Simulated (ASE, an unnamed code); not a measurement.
**CsSnBr3/CsSnI3 superlattice along [110] (30 atoms): cost and accuracy of settings**

One fixed geometry of CsSnBr3/CsSnI3 superlattice along [110] (30 atoms) is solved on a ladder of settings. A setting counts as converged where the r.m.s. difference of forces stays under 1 % of the r.m.s. force.

Main program and level: unnamed code; Kohn-Sham DFT, PBE, PAW (set soft_2, large core), plane waves.

Report form: the programs' logs are mostly left out.

### 1. The starting structure

The cell holds 30 atoms: 6 Cs, 6 Sn, 6 Br and 12 I. Its edges and angles: a = 6.206 Å, b = 8.776 Å, c = 25.380 Å, α = 90.0°, β = 90.0°, γ = 90.0°. It derives from CsSnBr3 and CsSnI3. Cubic perovskite-type lattice with in-plane constant 6.2057 Å; 1 period of CsSnBr3 and 2 of CsSnI3 along [110], 1 x 1 in-plane cells; the two parts stretched along z by 0.8919 and 1.0; Br and I allowed to swap sites within 5.0 Å of one interface; every coordinate displaced by a Gaussian of 0.05 Å. Regions: CsSnBr3, 10 atoms (2 Cs, 2 Sn, 4 Br and 2 I); CsSnI3, 20 atoms (4 Sn, 2 Br, 4 Cs and 10 I).

Before any run, some limits are plain. The host structure and its lattice constant were typed by rule, without a check against the phase diagram. Spin–orbit coupling is left out, which matters for the levels of the heavy elements.

### 2. Plane-wave single point

This run is the reference for what follows, at a cutoff of 420 eV.

input.yaml

```yaml
crystal:
  lattice:
    - [6.2057, 0.0, 0.0]
    - [0.0, 8.77619, 0.0]
    - [0.0, 0.0, 25.37986]
  atoms:
    - { symbol: Cs, position: [0.99473, 0.00445, 0.99876] }
    - { symbol: Sn, position: [0.51357, 0.01354, 0.15283] }
    - { symbol: Br, position: [0.01522, 0.99463, 0.15536] }
    - { symbol: Br, position: [0.48883, 0.76168, 0.07787] }
    - { symbol: Br, position: [0.50775, 0.24568, 0.07778] }
    - { symbol: Cs, position: [0.00369, 0.49994, 0.15591] }
    - { symbol: Sn, position: [0.49969, 0.4965, 0.30921] }
    - { symbol: Br, position: [0.99537, 0.50052, 0.31222] }
[... 18 atom lines left out ...]
    - { symbol: Sn, position: [0.5021, 0.49741, 0.00151] }
    - { symbol: Br, position: [0.99956, 0.48979, 0.0012] }
    - { symbol: I, position: [0.49705, 0.24695, 0.91275] }
    - { symbol: I, position: [0.48553, 0.74716, 0.91593] }
kpoints:
  mp_grid: { grid: [2, 1, 1] }
hamiltonian:
  xc: pbe
  pseudopotentials: { kind: paw, core: large }
scf:
  occupations: { method: fixed }
output:
  forces: true
  stress: true
  populations: intrinsic
  dos:
    method: { smearing: { sigma: 0.1 } }
    de: 0.1
    projected:
      site_lists:
        Br: [Br]
        Cs: [Cs]
        I: [I]
        Sn: [Sn]
        CsSnBr3: [0, 1, 2, 3, 4, 5, 8, 9, 26, 27]
        CsSnI3: [6, 7, 10, 11, 12, 13, 14, 15, 16, 17, 18, 19, 20, 21, 22, 23, 24, 25, 28, 29]
  eigenvalues: true
  bader: true
  write_density: true
  write_potential: true
  volumetric_format: npy
  elf: true
```

Started as:

```bash
> dft run input.yaml --threads 4 --pin off --max-ram 8192MiB --backend cpu --events-out ev --progress --plain --runs-dir out
```

It took 1.9 min on 4 threads of Arm Neoverse N1, shared host; peak memory 2.7 GiB; 7.7 min of CPU time.

The program notes that potentials were chosen by core size.

The run gave:

```
free energy                                      : -148909.3275 eV
free energy per atom                             : -4963.6442 eV/atom
SCF cycles                                       : 12
pressure                                         : 1.171 GPa
r.m.s. force component                           : 0.1988 eV/Å
longest force                                    : 1.052 eV/Å
Fermi energy                                     : 4.076 eV
gap (highest filled to lowest empty level) : 0.3551 eV
```

The r.m.s. force component of 0.20 eV/Å and the pressure of 1.2 GPa set the scale for the differences below.

### 3. Functional PBEsol

PBEsol restores the gradient expansion of exchange for slowly varying densities and usually gives shorter bonds in solids than PBE.

This step: Kohn-Sham DFT, PBEsol, PAW (set soft_2, large core), plane waves (unnamed code).

input.yaml, the sections that differ from step 2:

```yaml
hamiltonian:
  xc: pbesol
  pseudopotentials: { kind: paw, core: large }
output:
  forces: true
  stress: true
  populations: true
  dos:
    method: { smearing: { sigma: 0.08 } }
    de: 0.1
    projected:
      site_lists:
        Br: [Br]
        Cs: [Cs]
        I: [I]
        Sn: [Sn]
        CsSnBr3: [0, 1, 2, 3, 4, 5, 8, 9, 26, 27]
        CsSnI3: [6, 7, 10, 11, 12, 13, 14, 15, 16, 17, 18, 19, 20, 21, 22, 23, 24, 25, 28, 29]
  eigenvalues: true
# crystal, kpoints, scf: as in step 2
```

Run time: 32 s. Hardware: 4 threads; peak memory 2.7 GiB; 2.1 min of CPU time.

Forces differ from the reference by 16 meV/Å r.m.s., 8.3 % of their size; the pressure by -1.2 GPa and the gap by -0.063 eV.

### 4. Charge +1 (smearing 0.025 eV, spin polarised)

One electron is taken out with the atoms held, which probes the frontier levels; spin is allowed. Besides, the occupations change to fermi-dirac smearing of 0.025 eV.

This step: Kohn-Sham DFT, PBE, PAW (set soft_2, large core), plane waves (unnamed code).

input.yaml, the sections that differ from step 3:

```yaml
total_charge: 1
hamiltonian:
  xc: pbe
  pseudopotentials: { kind: paw, core: large }
scf:
  occupations: { method: fermi_dirac, width: 0.025 }
  lower_state_search: "off"
output:
  forces: true
  stress: true
  populations: true
  dos:
    method: { smearing: { sigma: 0.08 } }
    de: 0.1
    projected:
      site_lists:
        Br: [Br]
        Cs: [Cs]
        I: [I]
        Sn: [Sn]
        CsSnBr3: [0, 1, 2, 3, 4, 5, 8, 9, 26, 27]
        CsSnI3: [6, 7, 10, 11, 12, 13, 14, 15, 16, 17, 18, 19, 20, 21, 22, 23, 24, 25, 28, 29]
  eigenvalues: true
  write_density: true
  write_potential: true
  volumetric_format: npy
magnetization:
  spin_polarized: true
# crystal, kpoints: as in step 3
```

Run time: 51 s. Hardware: 4 threads; peak memory 4 GiB; 3.2 min of CPU time.

The program notes that spin was on with no starting moments.

Keys that differ from the reference: magnetization.spin_polarized = true, scf.lower_state_search = "off", scf.occupations.method = "fermi_dirac", scf.occupations.width = 0.025 and total_charge = 1.

Forces differ from the reference by 46 meV/Å r.m.s., 23 % of their size. The charged cell sits on a uniform background.

Read from the output:

- free energy: -148913.3426 eV
- free energy per atom: -4963.7781 eV/atom
- SCF cycles: 15
- pressure: 0.6081 GPa
- r.m.s. force component: 0.1851 eV/Å
- longest force: 1.03 eV/Å
- Fermi energy: 3.637 eV
- gap (highest filled to lowest empty level): 0.6371 eV
- spilling of the projection: 0.003167

Length of the force by element:

| element | coordination | atoms | mean length of the force (eV/Å) | spread | least | most |
| --- | --- | --- | --- | --- | --- | --- |
| Br | all | 6 | 0.183 | 0.128 | 0.0835 | 0.378 |
| Cs | all | 6 | 0.0626 | 0.0403 | 0.008 | 0.118 |
| I | all | 12 | 0.152 | 0.107 | 0.0358 | 0.427 |
| Sn | all | 6 | 0.513 | 0.355 | 0.163 | 1.03 |

Löwdin charges by element (they lack the spilled electrons, 0.028 e an atom on average):

| element | coordination | atoms | mean charge (e) | spread | least | most |
| --- | --- | --- | --- | --- | --- | --- |
| Br | all | 6 | -0.409 | 0.0625 | -0.466 | -0.302 |
| Cs | all | 6 | 0.773 | 0.0052 | 0.766 | 0.78 |
| I | all | 12 | -0.266 | 0.0456 | -0.331 | -0.159 |
| Sn | all | 6 | 0.474 | 0.0516 | 0.412 | 0.547 |

By region:

| region | atoms | mean length of the force (eV/Å) |
| --- | --- | --- |
| CsSnBr3 | 10 | 0.294 |
| CsSnI3 | 20 | 0.172 |

Density of states as counts of states in windows of 1 eV (from the Fermi level), total and the larger projections:

| from (eV) | to (eV) | total up | total down | CsSnI3 | I p | CsSnBr3 | Cs p | Br p |
| --- | --- | --- | --- | --- | --- | --- | --- | --- |
| -14 | -13 | 0.5 | 0.5 | 0.4 | 0.0 | 0.6 | 0.0 | 0.0 |
| -13 | -12 | 11.4 | 11.4 | 19.5 | 0.0 | 3.4 | 0.0 | 0.0 |
| -12 | -11 | 0.2 | 0.2 | 0.5 | 0.0 | 0.0 | 0.0 | 0.0 |
| -11 | -9 | 0.0 | 0.0 | 0.0 | 0.0 | 0.0 | 0.0 | 0.0 |
| -9 | -8 | 18.6 | 18.6 | 24.6 | 0.4 | 12.5 | 35.7 | 0.2 |
| -8 | -7 | 3.4 | 3.4 | 4.6 | 1.5 | 2.2 | 0.0 | 0.5 |
| -7 | -6 | 1.6 | 1.6 | 2.1 | 0.3 | 1.0 | 0.0 | 0.2 |
| -6 | -5 | 0.5 | 0.5 | 0.6 | 0.0 | 0.3 | 0.0 | 0.0 |
| -5 | -4 | 4.3 | 4.3 | 5.1 | 4.0 | 3.5 | 0.0 | 1.8 |
| -4 | -3 | 7.3 | 7.3 | 8.1 | 6.1 | 6.4 | 0.0 | 4.5 |
| -3 | -2 | 20.9 | 20.9 | 25.4 | 23.3 | 16.1 | 0.1 | 15.9 |
| -2 | -1 | 19.4 | 19.4 | 30.0 | 27.2 | 8.4 | 0.0 | 9.5 |
| -1 | 0 | 1.6 | 1.6 | 2.3 | 1.5 | 0.9 | 0.0 | 0.4 |
| 0 | 1 | 2.5 | 2.5 | 3.3 | 0.5 | 1.5 | 0.0 | 0.2 |
| 1 | 2 | 3.6 | 3.6 | 4.7 | 0.6 | 2.2 | 0.0 | 0.2 |
| 2 | 3 | 3.9 | 3.9 | 5.0 | 1.1 | 2.3 | 0.0 | 0.4 |
| 3 | 4 | 6.5 | 6.5 | 5.8 | 1.2 | 3.3 | 0.0 | 0.9 |

The curve was stored every 0.10 eV, coarse against its broadening of 0.08 eV, so these counts are rough.

Between -22 and -14 eV lie 84 more states.

The levels nearest the highest filled one (over half full), pooled over k-points and spins:

| level less the highest filled one (eV) | occupation |
| --- | --- |
| -0.419 | 1 |
| -0.419 | 1 |
| -0.331 | 1 |
| -0.331 | 1 |
| 0 | 1 |
| 0 | 1 |
| 0.637 | 0 |
| 0.637 | 0 |
| 1.01 | 0 |
| 1.01 | 0 |
| 1.09 | 0 |
| 1.09 | 0 |

Planar average of the electrostatic potential energy along the normal, with the Fermi level as zero, after a running mean with a triangular window 4 Å wide at its base:

| height (Å) | potential energy (eV) |
| --- | --- |
| 0.0 | -0.92 |
| 0.7 | -0.80 |
| 1.4 | -0.49 |
| 2.1 | -0.43 |
| 2.8 | -0.63 |
| 3.7 | -1.13 |
| 4.4 | -1.43 |
| 5.1 | -1.53 |
| 5.8 | -1.53 |
| 6.5 | -1.43 |
| 7.2 | -1.32 |
| 7.9 | -1.07 |
| 8.6 | -0.73 |
| 9.3 | -0.38 |
| 10.2 | -0.23 |
| 10.9 | -0.43 |
| 11.6 | -0.98 |
| 12.3 | -1.35 |
| 13.0 | -1.44 |
| 13.7 | -1.21 |
| 14.4 | -1.08 |
| 15.1 | -1.12 |
| 15.9 | -1.44 |
| 16.6 | -1.53 |
| 17.3 | -1.44 |
| 18.0 | -1.15 |
| 18.8 | -0.99 |
| 19.5 | -1.01 |
| 20.2 | -1.28 |
| 20.9 | -1.46 |
| 21.6 | -1.44 |
| 22.4 | -1.10 |
| 23.1 | -0.91 |
| 23.8 | -0.83 |
| 24.5 | -0.88 |
| 25.2 | -0.92 |

Valence density in the ca plane at fractional y = 0.004, with atoms of Cs and Sn and Br and I within 0.2 Å of it. It is the smooth field of the valence electrons, not physical close to the nuclei.

Ten steps, logarithmic in the rise over the least value, from '0' (0 e/Å³) to '9' (13 e/Å³), each cell a mean:
```
10001332223310001344344310001332233310002343
10001233333210000234444200001233333210001344
00000123332100000123332100001123332100000133
00000112221100000011111000000122221100000012
00000012221000000000000000000112221000000000
00000123332100000000000000000123432100000000
00000136653100000000000000001246763100000000
00001258985210000000000000001258985210000000
00001258985210000000000000001358985210000000
00001247864210000000000000001246763210000000
00000124442100000000000000000123432100000000
00000012221000000000000000000011211000000000
00000011111000000001110000000011111000000001
00000122222100000122322100000112221100000122
10001133333210000234443200001233332100001234
10001233333210001244444310001233333210001344
10001332223310001343134310001332223310002443
```
Columns run along c (16.0 Å, from fractional 0.37 to 1.00 of the cell), rows up along a (6.2 Å). Atoms in or near the plane, at fractional coordinates: Cs at (0.00, 0.99), Sn at (0.48, 0.50), I at (0.48, 0.99), Cs at (0.66, 0.00), Sn at (0.83, 0.51), I at (0.83, 0.99).

Electrostatic potential energy in the ca plane at fractional y = 0.004, with atoms of Cs and Sn and Br and I within 0.2 Å of it. With pseudopotentials it is smooth inside the atoms' cores, unlike the true potential.

Ten even steps from '0' (-44 eV) to '9' (8 eV), each cell a mean:
```
44479999820016999985444458999984010049999985
44689999973368999987444468999997100279999987
56899999998899999998766789999998755799999998
88999999999999999999888899999999988999999999
99999999988889999999999999999999888899999999
99999999866678999999999999999998766789999999
99999998658757899999999999999986576579999999
99999998689976899999999999999985899768999999
99999998589976899999999999999985899768999999
99999998658757899999999999999986688568999999
99999999865678999999999999999998655689999999
99999999988889999999999999999999878899999999
99999999999999999999999999999999999999999999
78899999998899999998877889999999888899999998
45789999963258999997544578999998633689999997
44589999720006999985444458999996000169999986
54479999700005999985455457999983021049999985
```
Columns run along c (16.0 Å, from fractional 0.00 to 0.63 of the cell; values clipped at the 3rd and 97th percentile), rows up along a (6.2 Å). Atoms in or near the plane, at fractional coordinates: Sn at (0.15, 0.51), Br at (0.16, 0.02), Cs at (0.31, 0.00), Sn at (0.48, 0.50), I at (0.48, 0.99).

### 5. Cutoff 500 eV

The basis is enlarged, to see how much basis error the reference still holds. It goes from 420 to 500 eV.

input.yaml, the sections that differ from step 4:

```yaml
scf:
  occupations: { method: fixed }
output:
  forces: true
  stress: true
  populations: intrinsic
  dos:
    method: { smearing: { sigma: 0.1 } }
    de: 0.1
    projected:
      site_lists:
        Br: [Br]
        Cs: [Cs]
        I: [I]
        Sn: [Sn]
        CsSnBr3: [0, 1, 2, 3, 4, 5, 8, 9, 26, 27]
        CsSnI3: [6, 7, 10, 11, 12, 13, 14, 15, 16, 17, 18, 19, 20, 21, 22, 23, 24, 25, 28, 29]
  eigenvalues: true
basis:
  ecutwfc: "500 eV"
# crystal, kpoints, hamiltonian: as in step 4
# total_charge: removed
# magnetization: removed
```

Elapsed: 42 s, on 4 threads; peak memory 3.4 GiB.

Forces differ from the reference by 0.18 meV/Å r.m.s., 0.091 % of their size, well within a tolerance of 1 %; the energy by -0.51 meV/atom.

### 6. Cutoff 250 eV

A lower cutoff means fewer plane waves; the question is what that does to the forces. It goes from 420 to 250 eV.

Edit input.yaml of step 5 so:

```diff
@@ -17,3 +17,3 @@
   stress: true
-  populations: intrinsic
+  populations: true
   dos:
@@ -31,2 +31,2 @@
 basis:
-  ecutwfc: "500 eV"
+  ecutwfc: "250 eV"
```

Elapsed: 15 s, on 4 threads; peak memory 1.4 GiB; 58 s of CPU time.

The program notes that the cutoff lies under the one recommended for these potentials.

Forces differ from the reference by 23 meV/Å r.m.s., 12 % of their size, far over a tolerance of 1 %; the energy by +301 meV/atom, the pressure by +0.10 GPa and the gap by +0.024 eV. The setting is coarser than the default on purpose.

### 7. Changed: accuracy = "high"

Changed here: accuracy = "high".

Edit input.yaml of step 6 so:

```diff
@@ -19,3 +19,3 @@
   dos:
-    method: { smearing: { sigma: 0.1 } }
+    method: { smearing: { sigma: 0.08 } }
     de: 0.1
@@ -30,3 +30,2 @@
   eigenvalues: true
-basis:
-  ecutwfc: "250 eV"
+accuracy: high
```

The job ended after 37 s (4 threads; peak memory 2.8 GiB; 2.4 min of CPU time).

Forces differ from the reference by 0.011 meV/Å r.m.s., 0.0055 % of their size, well within a tolerance of 1 %.

### 8. What each setting buys

Each row is set against the plane-wave reference (Kohn-Sham DFT, PBE, PAW (set soft_2, large core), plane waves; r.m.s. force component 0.199 eV/Å). Energies are set beside the reference only for runs with its functional, potentials and electron count. The program adds a Pulay correction for the finite basis to its stress, so pressure follows the cutoff otherwise than in a code without one. Times are for 4 threads of Arm Neoverse N1, shared host. The reference's time includes Bader charges, ELF and grids, which some other runs skip.

| run | Δ force, r.m.s. (meV/Å) | share of r.m.s. force (%) | Δ energy (meV/atom) | Δ pressure (GPa) | Δ gap (eV) | cycles | time | host memory (GiB) |
| --- | --- | --- | --- | --- | --- | --- | --- | --- |
| reference | - | - | - | - | - | 12 | 1.9 min | 2.7 |
| functional PBEsol | 16.5 | 8.29 | - | -1.20 | -0.0631 | 12 | 32 s | 2.7 |
| charge +1 (smearing 0.025 eV, spin polarised) | 46.4 | 23.4 | - | - | - | 15 | 51 s | 4.0 |
| cutoff 500 eV | 0.181 | 0.0911 | -0.515 | -0.0014 | 0 | 12 | 42 s | 3.4 |
| cutoff 250 eV | 23.4 | 11.8 | 301 | 0.103 | 0.0238 | 12 | 15 s | 1.4 |
| accuracy = "high" | 0.011 | 0.0055 | 0 | 0 | 1.0e-4 | 14 | 37 s | 2.8 |

[end of part 1 of 2]

[Logs are printed without paths, hosts, clocks, repeated set-up lines and the standing remarks that a program may print on its own settings, such as how far it seeks lower states.]

[Hosts, paths, dates, database ids (printed as entryN), source tags and the programs' standing remarks are cut or masked in the printed files.]
